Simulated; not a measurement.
# Carriers in SiC (6H polytype, cell built by hand)

Aim: where do the bands of SiC (6H polytype, cell built by hand) have their extrema, how heavy are electrons and holes, and what Seebeck coefficient follows?

Program: an electronic-structure code. Level of theory: DFT r2SCAN, scalar-relativistic, plane waves, PAW; PAW set soft_1. Results are calculated unless marked as measured.

## (1) The starting structure

The structure is hexagonal, space group P6_3mc (No. 186). Conventional cell: a = 3.081 Å, b = 3.081 Å, c = 15.094 Å, α = 90.00°, β = 90.00°, γ = 120.00°. Nearest to Si lie 4 C at 1.89 Å. Si has 4 C at 1.89 Å nearest. C has 4 Si at 1.89 Å nearest. Nearest to C lie 4 Si at 1.89 Å. C has 4 Si at 1.89 Å nearest. Farther neighbours are not listed.

Structure file:

```cif
data_structure
_symmetry_space_group_name_H-M 'P6_3mc'
_symmetry_Int_Tables_number 186
_cell_length_a 3.0810
_cell_length_b 3.0810
_cell_length_c 15.0938
_cell_angle_alpha 90.000
_cell_angle_beta 90.000
_cell_angle_gamma 120.000
_cell_volume 124.08
loop_
_atom_site_label
_atom_site_type_symbol
_atom_site_symmetry_multiplicity
_atom_site_Wyckoff_symbol
_atom_site_fract_x
_atom_site_fract_y
_atom_site_fract_z
_atom_site_occupancy
Si1 Si 2 a 0.00000 0.00000 0.00000 1
Si2 Si 2 b 0.33333 0.66667 0.16667 1
Si3 Si 2 b 0.66667 0.33333 0.33333 1
C1 C 2 a 0.00000 0.00000 0.12500 1
C2 C 2 b 0.33333 0.66667 0.29167 1
C3 C 2 b 0.66667 0.33333 0.45833 1
```

## (2) A first look on a coarse mesh

A cheap first run: it tells metal from semiconductor and sets the mesh and the occupations of what follows.

input.yaml

```yaml
crystal:
  lattice:
    - [3.081, 0.0, 0.0]
    - [-1.5405, 2.668224, 0.0]
    - [0.0, 0.0, 15.093756]
  atoms:
    - { symbol: Si, position: [0.0, 0.0, 0.0] }
    - { symbol: Si, position: [0.333333, 0.666667, 0.166667] }
    - { symbol: Si, position: [0.666667, 0.333333, 0.333333] }
    - { symbol: Si, position: [0.0, 0.0, 0.5] }
    - { symbol: Si, position: [0.666667, 0.333333, 0.666667] }
    - { symbol: Si, position: [0.333333, 0.666667, 0.833333] }
    - { symbol: C, position: [0.0, 0.0, 0.125] }
    - { symbol: C, position: [0.333333, 0.666667, 0.291667] }
    - { symbol: C, position: [0.666667, 0.333333, 0.458333] }
    - { symbol: C, position: [0.0, 0.0, 0.625] }
    - { symbol: C, position: [0.666667, 0.333333, 0.791667] }
    - { symbol: C, position: [0.333333, 0.666667, 0.958333] }
kpoints:
  mp_grid: { grid: [6, 6, 2] }
hamiltonian:
  xc: r2scan
  pseudopotentials: { kind: paw, paw: { folder: soft_1 } }
scf:
  occupations: { method: gaussian, width: 0.1 }
output:
  forces: true
  stress: true
  eigenvalues: true
```

Launch:

```sh
$ dft run input.yaml --threads 4 --pin off --max-ram 10240MiB --backend cpu --events-out ev --progress --plain --runs-dir out
```

Numbers of over 12 decimals in the logs are rounded to 6 here.

Output:

```text
Warning: the atoms were moved onto the symmetric positions of the space group found under crystal.symmetry.tolerance 1.0e-5 (fractional; no operation is sought that the atoms, as they stand in a round, miss by more than twice it, and no atom is moved by as much as it), and the run uses the moved positions. Before a round's move an operation carried an atom to 3.08e-6 Å from where it should land, the largest such dist [...]
Engine: dft, x86_64-unknown-linux-gnu
Pseudopotentials: kind: paw
Pseudopotential: Si, paw, valence charge 4, recommended cutoff 500 eV (meta_gga), soft_1/Si.paw
Pseudopotential: C, paw, valence charge 4, recommended cutoff 500 eV (meta_gga), soft_1/C.paw
Functional definition: r2SCAN
  parameter k0 = 0.174
  parameter k1 = 0.065
  parameter a1 = 4.9479
  exchange = r2scan_x(k0 = k0, k1 = k1, a1 = a1)
  correlation = r2scan_c
Crystal: 12 atoms, lattice volume = 124.083 Å³
Basis set: ecut = 500 eV, 3199 PW (Γ), exchange–correlation on 96×96×480 points (64 copies of the dense FFT grid, shifted against one another)
Bands: 36, of which v1, the nominal top of the filled ones, is band 24 counted from 1 (23 counted from 0)
Symmetry: 12 space group operations
Space group: P63mc (ITA 186), of the structure as read, at distance tolerance 5.0e-5 Å
k-points: 14 of 72
Non-local potential: Si, projectors of the file, l = 0: 2, l = 1: 2, l = 2: 1
Non-local potential: C, projectors of the file, l = 0: 2, l = 1: 2, l = 2: 1
PAW form: soft (Blöchl's): semilocal exchange-correlation on the pseudo side does not see the compensation charge
PAW frozen core: Si, regenerated for the run's functional (the file was generated under x = pbe(κ = 0.804, μ = 0.219515), c = pbe(β = 0.066725))
PAW frozen core: C, regenerated for the run's functional (the file was generated under x = pbe(κ = 0.804, μ = 0.219515), c = pbe(β = 0.066725))
PAW one-centre angular grid: Si, 302 points (default); XC on 160 Gauss nodes
PAW one-centre angular grid: C, 302 points (default); XC on 219 of its mesh's 2255 points in the sphere
Initial density: superposition of atomic densities (chi_scale 0.1, normalization cell, long waves kept (reshape's long-wave potential 0.00 eV rms))
Initial wavefunctions: pseudopotential atomic-orbital guess
Functional: x = r2scan, c = r2scan; τ floored in thin density (d = 2e-4 eV/Å³)
SCF iter   1: F=—  HF=-5354.536917 eV  |F-HF|=—  |Δ(HF+E_count)|=         —  Δρ=1.33e-1  dr2=2.71e1  dr2_τ=3.11e0  ethr=3.10e-3  ⟨swp⟩=7.1  Hψ=2743  notcnv=0  defer=5
preconditioner: auto → none  [insulator: Δε(μ)=3.823 eV  Ē_g=13.572 eV  σ=0.100 eV  W_gap=1.00  n_scr=10 (ndim 8)  ℏωp=23.1 eV  f_vac=0.000  D(μ)=0.00/eV (n_scr^D=0)  ε∞_Penn≈3.9]
SCF iter   2: F=—  HF=-5347.673546 eV  |F-HF|=—  |Δ(HF+E_count)|=    6.86e0  Δρ=4.37e-2  dr2=1.19e0  dr2_τ=6.09e-1  ethr=3.10e-3  ⟨swp⟩=3.9  Hψ=1355  notcnv=0  defer=95
SCF iter   3: F=—  HF=-5347.890684 eV  |F-HF|=—  |Δ(HF+E_count)|=   2.17e-1  Δρ=2.01e-2  dr2=2.60e-1  dr2_τ=8.18e-3  ethr=2.47e-3  ⟨swp⟩=2.8  Hψ=866  notcnv=0  defer=53
automatic band count: iteration 3 solves 33 bands in place of 36: the levels show a gap, and the empty bands left out lie too high to hold charge; the band table lists the bands solved (type scf.n_extra_bands for more)
SCF iter   4: F=—  HF=-5347.952733 eV  |F-HF|=—  |Δ(HF+E_count)|=   6.20e-2  Δρ=4.50e-3  dr2=2.36e-2  dr2_τ=4.77e-4  ethr=5.43e-4  ⟨swp⟩=3.0  Hψ=754  notcnv=0  defer=53
SCF iter   5: F=—  HF=-5347.953135 eV  |F-HF|=—  |Δ(HF+E_count)|=   4.02e-4  Δρ=7.12e-4  dr2=5.19e-4  dr2_τ=2.61e-5  ethr=4.91e-5  ⟨swp⟩=2.2  Hψ=614  notcnv=0  defer=53
SCF iter   6: F=—  HF=-5347.953346 eV  |F-HF|=—  |Δ(HF+E_count)|=   2.11e-4  Δρ=2.32e-4  dr2=3.39e-5  dr2_τ=1.58e-6  ethr=1.08e-6  ⟨swp⟩=2.3  Hψ=729  notcnv=0  defer=53
SCF iter   7: F=—  HF=-5347.953341 eV  |F-HF|=—  |Δ(HF+E_count)|=   5.03e-6  Δρ=5.40e-5  dr2=4.38e-6  dr2_τ=1.67e-7  ethr=7.06e-8  ⟨swp⟩=2.0  Hψ=757  notcnv=0  defer=40
automatic band count: iteration 7 solves 32 bands in place of 33: the levels show a gap, and the empty bands left out lie too high to hold charge; the band table lists the bands solved (type scf.n_extra_bands for more)
SCF iter   8: F=—  HF=-5347.953342 eV  |F-HF|=—  |Δ(HF+E_count)|=   9.04e-7  Δρ=1.74e-5  dr2=6.16e-7  dr2_τ=1.31e-8  ethr=9.12e-9  ⟨swp⟩=2.1  Hψ=682  notcnv=0  defer=40
SCF iter   9: F=-5347.953342 eV  HF=-5347.953342 eV  |F-HF|=1.37e-9  |Δ(HF+E_count)|=   1.66e-8  Δρ=8.15e-6  dr2=5.16e-8  dr2_τ=3.71e-9  ethr=2.08e-10  ⟨swp⟩=14.4  Hψ=2752  notcnv=0
SCF 1 converged in 9 iterations: F = -5347.953342 eV  dr2 = 5.16e-8
  greatest PAW one-centre occupation: 0.659 electrons in one spin orbital (limit 2), on the C atom at site 9 (counted from 0), in its partial waves of l = 0
SCF converged after 9 iterations
Free energy (F): -5347.953342 eV
Harris-Foulkes:  -5347.953342 eV  (|F-HF|=1.37e-9)
Internal energy: -5347.953342 eV  (E = F + TS)
E sigma→0 (E₀):  -5347.953342 eV
Fermi energy:    10.614442 eV
--- Per-component energies (eV) ---
  E_band       = 153.127120
  E_kinetic    = 802.851127
  E_local      = -571.834162  (includes V_loc(G=0)·N_el)
  E_nonlocal   = 263.684609
  E_hartree    = 194.422345
  E_xc         = -608.725702
  E_vxc        = -706.952964  (∫ρ·V_xc dr)
  E_paw        = -3719.558752  (= ΣΔE_a)
  E_vpaw       = -56.319016  (= ΣTr[D̂ρ^β])
  E_aug_tail   = 0.000089  (compensation charges beyond the density's cutoff)
  E_vtau       = 32.853503  (kinetic-family band-sum trace: ∫τ·v_τ [+ j·A + Jᵃ·Aᵃ] dr)
  E_ewald      = -1708.185653
  E_core_change = -0.607242  (= ΣΔE_core)
  E_smearing   = -0.000000  (= −TS)
  E_closure    = -0.000000  (closes the sum)
  Σ components = -5347.953342   (vs F -5347.953342, Δ=0.00e0)
--- Forces (eV/Å), atoms counted from 1 ---
  atom   1  Si     0.00000000    -0.00000000    -0.04141996
  atom   2  Si     0.00000000     0.00000000    -0.05477892
  atom   3  Si     0.00000000     0.00000000    -0.05410717
  atom   4  Si     0.00000000     0.00000000    -0.04141996
  atom   5  Si     0.00000000    -0.00000000    -0.05477892
  atom   6  Si     0.00000000    -0.00000000    -0.05410717
  atom   7  C      0.00000000    -0.00000000     0.15481820
  atom   8  C      0.00000000    -0.00000000     0.04021584
  atom   9  C      0.00000000    -0.00000000    -0.04471626
  atom  10  C      0.00000000     0.00000000     0.15481820
  atom  11  C      0.00000000     0.00000000     0.04021584
  atom  12  C      0.00000000     0.00000000    -0.04471626
  max |Σ_I F_I| component: 2.34e-5 eV/Å
--- Stress (GPa, compression-positive) ---
       -0.461694       0.000000       0.000000
        0.000000      -0.461694       0.000000
        0.000000       0.000000       0.550848
  P = ⅓ Tr σ = -0.1242 GPa (-1.242 kbar)
--- Band table (eV; the first three rows and the last of 14) ---
  k-point 0: bands = [... 20 lower, 9.1085, 9.3841, 9.4252, 9.4252, 15.1236, 15.2999, 15.7160, 16.2291, ... 4 higher]
  k-point 1: bands = [... 20 lower, 9.3241, 9.3241, 9.3241, 9.3241, 15.1927, 15.1927, 15.9517, 15.9517, ... 4 higher]
  k-point 2: bands = [... 20 lower, 8.6181, 8.6700, 9.0645, 9.1783, 14.6269, 15.0341, 15.1202, 15.8492, ... 4 higher]
  k-point 13: bands = [... 20 lower, 6.6765, 6.6765, 7.0747, 7.0747, 13.5275, 13.5275, 14.2428, 14.2428, ... 4 higher]
```

Wall time 6.4 s (4 threads of Intel Xeon at 2.50GHz (Skylake/Cascade Lake), shared host); peak memory 0.64 GiB; 22 s of CPU time.

Reading the cycles: dr2 is the Hartree energy of the density residual (eV), the measure of convergence; HF is the Harris–Foulkes estimate of the energy, which meets the free energy F at convergence.

A gap read on the k-mesh alone can miss the band edges.

This step gave:

* free energy: -5347.9533 eV
* pressure: -0.1242 GPa
* energy per atom: -445.6628 eV
* volume per atom: 10.34 Å³/atom
* VBM k: 0, 0, 0
* CBM k: 0, -0.5, 0
* gap on the ground-state mesh: 2.380 eV
* direct gap on the ground-state mesh: 3.533 eV

Force by atom:

```csv
atom,x (eV/Å),y (eV/Å),z (eV/Å),size
Si1,0.000,0.000,-0.041,0.041
Si2,0.000,0.000,-0.055,0.055
Si3,0.000,0.000,-0.054,0.054
Si4,0.000,0.000,-0.041,0.041
Si5,0.000,0.000,-0.055,0.055
Si6,0.000,0.000,-0.054,0.054
C7,0.000,0.000,0.155,0.155
C8,0.000,0.000,0.040,0.040
C9,0.000,0.000,-0.045,0.045
C10,0.000,0.000,0.155,0.155
C11,0.000,0.000,0.040,0.040
C12,0.000,0.000,-0.045,0.045
```

The cell starts near rest (-0.1 GPa), and the mesh shows a gap of 2.38 eV.

## (3) Relaxation

Gaps and masses hang on the geometry, which is therefore relaxed at this level first.

Changes to input.yaml since step 2:

```diff
@@ -19,3 +19,3 @@
 kpoints:
-  mp_grid: { grid: [6, 6, 2] }
+  mp_grid: { grid: [9, 9, 2] }
 hamiltonian:
@@ -24,3 +24,3 @@
 scf:
-  occupations: { method: gaussian, width: 0.1 }
+  occupations: { method: gaussian, width: 0.02 }
 output:
@@ -29 +29,6 @@
   eigenvalues: true
+relax:
+  adjacent_minimum: "off"
+  f_tol: 0.005
+  max_steps: 80
+  cell: { stress_tol: 0.05 }
```

Output:

```text
[...]
Crystal: 12 atoms, lattice volume = 124.083 Å³
Basis set: ecut = 500 eV, 3199 PW (Γ), exchange–correlation on 96×96×480 points (64 copies of the dense FFT grid, shifted against one another)
Bands: 36, of which v1, the nominal top of the filled ones, is band 24 counted from 1 (23 counted from 0)
Symmetry: 12 space group operations
[...]
k-points: 24 of 162
[...]
SCF iter   1: F=—  HF=-5354.548988 eV  |F-HF|=—  |Δ(HF+E_count)|=         —  Δρ=1.33e-1  dr2=2.71e1  dr2_τ=3.10e0  ethr=3.10e-3  ⟨swp⟩=7.3  Hψ=4629  notcnv=0  defer=2
[...]
SCF iter   9: F=-5347.981689 eV  HF=-5347.981689 eV  |F-HF|=9.68e-9  |Δ(HF+E_count)|=   3.50e-9  Δρ=7.96e-6  dr2=5.91e-8  dr2_τ=4.09e-9  ethr=2.08e-10  ⟨swp⟩=15.8  Hψ=5816  notcnv=0
SCF 1 converged in 9 iterations: F = -5347.981689 eV  dr2 = 5.91e-8
[...]
relax step   1: F+E_penalty+E_count = -5347.98168946 eV  Δ(F+E_penalty+E_count) = +0.000e0 eV  max|allowed force component| = 1.501e-1 eV/Å  Δτ_max = 0.0000 Å  P = -0.132 GPa  Ω = 124.083 Å³  (9 SCF iters, dr2 threshold 1.00e-7 eV, accepted)
Crystal: 12 atoms, lattice volume = 124.042 Å³
[...]
iter 1 solved again at ethr=7.66e-7 eV; its pass at ethr=3.10e-3 eV (dr2=3.68e-4 eV) is discarded
[...]
SCF iter   5: F=-5347.982799 eV  HF=-5347.982799 eV  |F-HF|=3.80e-8  |Δ(HF+E_count)|=   7.14e-8  Δρ=1.34e-5  dr2=1.08e-7  dr2_τ=6.09e-9  ethr=2.50e-9  ⟨swp⟩=9.1  Hψ=4693  notcnv=0
SCF 2 converged in 5 iterations: F = -5347.982799 eV  dr2 = 1.08e-7
relax step   2: F+E_penalty+E_count = -5347.98279864 eV  Δ(F+E_penalty+E_count) = -1.109e-3 eV  max|allowed force component| = 8.058e-2 eV/Å  Δτ_max = 0.0028 Å  P = -0.058 GPa  Ω = 124.042 Å³  energy of the carried Pulay correction = +1.101e-5 eV  (5 SCF iters, dr2 threshold 1.20e-6 eV, accepted)
Crystal: 12 atoms, lattice volume = 124.014 Å³
[...]
SCF iter   4: F=-5347.983121 eV  HF=-5347.983121 eV  |F-HF|=3.73e-8  |Δ(HF+E_count)|=   3.05e-7  Δρ=1.93e-5  dr2=2.63e-7  dr2_τ=2.43e-8  ethr=8.45e-10  ⟨swp⟩=7.4  Hψ=5027  notcnv=0
SCF 3 converged in 4 iterations: F = -5347.983121 eV  dr2 = 2.63e-7
relax step   3: F+E_penalty+E_count = -5347.98312072 eV  Δ(F+E_penalty+E_count) = -3.221e-4 eV  max|allowed force component| = 3.371e-2 eV/Å  Δτ_max = 0.0018 Å  P = -0.006 GPa  Ω = 124.014 Å³  energy of the carried Pulay correction = +1.875e-5 eV  (4 SCF iters, dr2 threshold 4.06e-7 eV, accepted)
[...]
relax step   4: F+E_penalty+E_count = -5347.98320159 eV  Δ(F+E_penalty+E_count) = -8.087e-5 eV  max|allowed force component| = 6.718e-3 eV/Å  Δτ_max = 0.0008 Å  P = +0.007 GPa  Ω = 124.008 Å³  energy of the carried Pulay correction = +2.050e-5 eV  (5 SCF iters, dr2 threshold 7.10e-8 eV, accepted)
[...]
relax step   5: F+E_penalty+E_count = -5347.98320328 eV  Δ(F+E_penalty+E_count) = -1.688e-6 eV  max|allowed force component| = 1.107e-4 eV/Å  Δτ_max = 0.0002 Å  P = +0.000 GPa  Ω = 124.011 Å³  energy of the carried Pulay correction = +1.950e-5 eV  (5 SCF iters, dr2 threshold 2.82e-9 eV, accepted)
[...]
SCF iter   1: F=—  HF=-5347.983214 eV  |F-HF|=—  |Δ(HF+E_count)|=         —  Δρ=2.89e-6  dr2=1.24e-9  dr2_τ=1.57e-9  ethr=1.05e-7  ⟨swp⟩=4.1  Hψ=7838  notcnv=0
eigensolver tolerance schedule: the retry pair's looser diagonalisation over-reported the residual by 40622.85 of it (diagonalisation noise at an unbounded share of the residual, at the tolerance the schedule requests for it); recorded, not acted on — ethr = c·dr2/N_el stays at c = 1.0e-1
SCF iter   2: F=—  HF=-5347.983177 eV  |F-HF|=—  |Δ(HF+E_count)|=   3.69e-5  Δρ=1.54e-6  dr2=5.50e-10  dr2_τ=3.32e-10  ethr=2.58e-12  ⟨swp⟩=4.0  Hψ=2190  notcnv=0
SCF iter   3: F=-5347.983177 eV  HF=-5347.983177 eV  |F-HF|=2.07e-9  |Δ(HF+E_count)|=   3.96e-9  Δρ=8.59e-7  dr2=9.15e-11  dr2_τ=9.11e-11  ethr=1.00e-12  ⟨swp⟩=4.9  Hψ=3772  notcnv=0
SCF 6 converged in 3 iterations: F = -5347.983177 eV  dr2 = 9.15e-11
relax step   6: F+E_penalty+E_count = -5347.98317709 eV  Δ(F+E_penalty+E_count) = +2.618e-5 eV  max|allowed force component| = 1.180e-4 eV/Å  Δτ_max = 0.0000 Å  P = +0.000 GPa  Ω = 124.011 Å³  stress off target by 8.94e-4 GPa  SCF on the basis re-selected at this cell (its energy is not comparable with the rows above)  (3 SCF iters)
basis re-selected at this cell: Δ(F+E_penalty+E_count) = +2.618e-5 eV, ΔP = +0.000 GPa vs the last step (what re-selecting the basis moved, of the pressure what is left beyond the Pulay correction that the steps carried, after the strain that the cell walked since its last selection, with what the two solves' SCF thresholds leave and, on support functions, any second-order correction that the steps lacked; it is no m [...]
SCF converged after 3 iterations
Free energy (F): -5347.983177 eV
[...]
Internal energy: -5347.983177 eV  (E = F + TS)
E sigma→0 (E₀):  -5347.983177 eV
Fermi energy:    10.665651 eV
[...]
--- Forces (eV/Å), atoms counted from 1 ---
  atom   1  Si     0.00000000     0.00000000     0.00012412
  atom   2  Si    -0.00000000    -0.00000000     0.00001407
  atom   3  Si    -0.00000000    -0.00000000    -0.00009482
  atom   4  Si    -0.00000000    -0.00000000     0.00012412
  atom   5  Si     0.00000000     0.00000000     0.00001407
  atom   6  Si     0.00000000     0.00000000    -0.00009482
  atom   7  C      0.00000000     0.00000000     0.00009760
  atom   8  C      0.00000000     0.00000000    -0.00002147
  atom   9  C      0.00000000     0.00000000    -0.00008277
  atom  10  C     -0.00000000    -0.00000000     0.00009760
  atom  11  C     -0.00000000    -0.00000000    -0.00002147
  atom  12  C     -0.00000000    -0.00000000    -0.00008277
  max |Σ_I F_I| component: 7.34e-5 eV/Å
--- Stress (GPa, compression-positive) ---
        0.000894      -0.000000       0.000000
        0.000000       0.000894       0.000000
        0.000000       0.000000      -0.000736
  P = ⅓ Tr σ = 0.0004 GPa (0.004 kbar)
--- Band table (eV; the first three rows and the last of 24) ---
  k-point 0: bands = [... 20 lower, 9.1105, 9.3910, 9.4269, 9.4269, 15.1618, 15.3385, 15.7446, 16.2596, ... 8 higher]
  k-point 1: bands = [... 20 lower, 9.3265, 9.3265, 9.3265, 9.3265, 15.2308, 15.2308, 15.9815, 15.9815, ... 8 higher]
  k-point 2: bands = [... 20 lower, 8.8471, 8.9040, 9.2492, 9.3279, 15.3409, 15.6407, 15.7600, 16.3447, ... 8 higher]
  k-point 23: bands = [... 20 lower, 6.6842, 6.6842, 7.0742, 7.0742, 13.5309, 13.5309, 14.2459, 14.2459, ... 8 higher]
--- Relaxed structure (5 steps of the walk, 5 accepted, 1 SCFs on fresh bases) ---
  F+E_penalty+E_count = -5347.98317709 eV   max|allowed force component| = 1.180e-4 eV/Å   (the final SCF, on the basis selected at the relaxed cell)
  cell:  # Å, volume = 124.0112 Å³
    - [3.078685, 0, 0]
    - [-1.539343, 2.666219, 0]
    - [0, 0, 15.107752]
  atoms:
    - { symbol: Si, position: [0, 0, -3.7513007974453134e-5] }
    - { symbol: Si, position: [0.333333, 0.666667, 0.166698] }
    - { symbol: Si, position: [0.666667, 0.333333, 0.333181] }
    - { symbol: Si, position: [0, 0, 0.499962] }
    - { symbol: Si, position: [0.666667, 0.333333, 0.666698] }
    - { symbol: Si, position: [0.333333, 0.666667, 0.833181] }
    - { symbol: C, position: [0, 0, 0.125317] }
    - { symbol: C, position: [0.333333, 0.666667, 0.291686] }
    - { symbol: C, position: [0.666667, 0.333333, 0.458155] }
    - { symbol: C, position: [0, 0, 0.625317] }
    - { symbol: C, position: [0.666667, 0.333333, 0.791686] }
    - { symbol: C, position: [0.333333, 0.666667, 0.958155] }
```

Wall time 49 s (4 threads); peak memory 0.73 GiB.

Little changed from the start: no atom moved by 0.005 Å and no cell edge by 0.1 %.

This step gave:

```yaml
free_energy: -5347.9832 eV
pressure: 3.51e-4 GPa
energy_per_atom: -445.6653 eV
volume_per_atom: 10.33 Å³/atom
cbm_k: 0, 0.4444, 0
gap_on_the_ground_state_mesh: 2.478 eV
direct_gap_on_the_ground_state_mesh: 3.601 eV
```

(Part 1 of 2 ends here.)

[Launcher and loader lines and one remark on files are left out of these logs.]

[Logs are printed without paths, hosts, clocks, repeated set-up lines and the standing remarks that a program may print on its own settings, such as how far it seeks lower states.]

[Hosts, paths, dates, database ids (printed as entryN), source tags and the programs' standing remarks are cut or masked in the printed files.]
